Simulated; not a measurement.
Records of electronic-structure calculations.

```
ZrCuAg in the AlB2 type: Migdal–Eliashberg transition temperature
1.0
     4.49833    0.00000    0.00000
    -2.24917    3.89566    0.00000
     0.00000    0.00000    2.81041
Zr Cu Ag
1 1 1
Direct
  0.00000 0.00000 0.00000
  0.33333 0.66667 0.50000
  0.66667 0.33333 0.50000
# method: DFT PBEsol, scalar-relativistic, plane waves, PAW; PAW set soft_1
# program: unnamed code
# settings of one run: cutoff 420 eV, 6×6×8 k-mesh, Methfessel-Paxton occupations, smearing width 0.2 eV, 12×12×20 scattering mesh, 3×3×2 q-mesh, PAW set soft 1
# cost: 9 runs, 28 min in all on 4 threads of AMD EPYC 9B14 (Zen 4), shared host (the runs of this entry)
# notes: The structure was built from a prototype and need not be the compound’s stable phase. The program’s warnings: phonon interpolation lacks quadrupole term. The resistivity is not converged: the component that moves most changes by 10 % between the two finest meshes at 300 K. The structure is a hand-built model. The run’s transport test calls it not converged in the mesh; ρ(300 K) moves by 10 % in the component that moves most. These meshes are coarse. The compound is a prototype filled by a generator; whether it can be made, and whether it orders so, was not tested. μ* is a typed number, phonons are harmonic, and spin fluctuations are left out; [rest of the remark cut]
# meshes: q 3×3×2, k 6×6×8, scattering 12×12×20
# coupling constant λ: 0.630
# log mean phonon energy ħω_log: 11.9 meV
# Allen–Dynes Tc at μ* = 0.1: 3.75 K
# Allen–Dynes Tc at μ* = 0.13: 2.71 K
# anisotropic Eliashberg Tc at μ* = 0.1: 3.97 K
# anisotropic Eliashberg Tc at μ* = 0.13: 2.91 K
```

[Logs are printed without paths, hosts, clocks, repeated set-up lines and the standing remarks that a program may print on its own settings, such as how far it seeks lower states.]

[Hosts, paths, dates, database ids (printed as entryN), source tags and the programs' standing remarks are cut or masked in the printed files.]
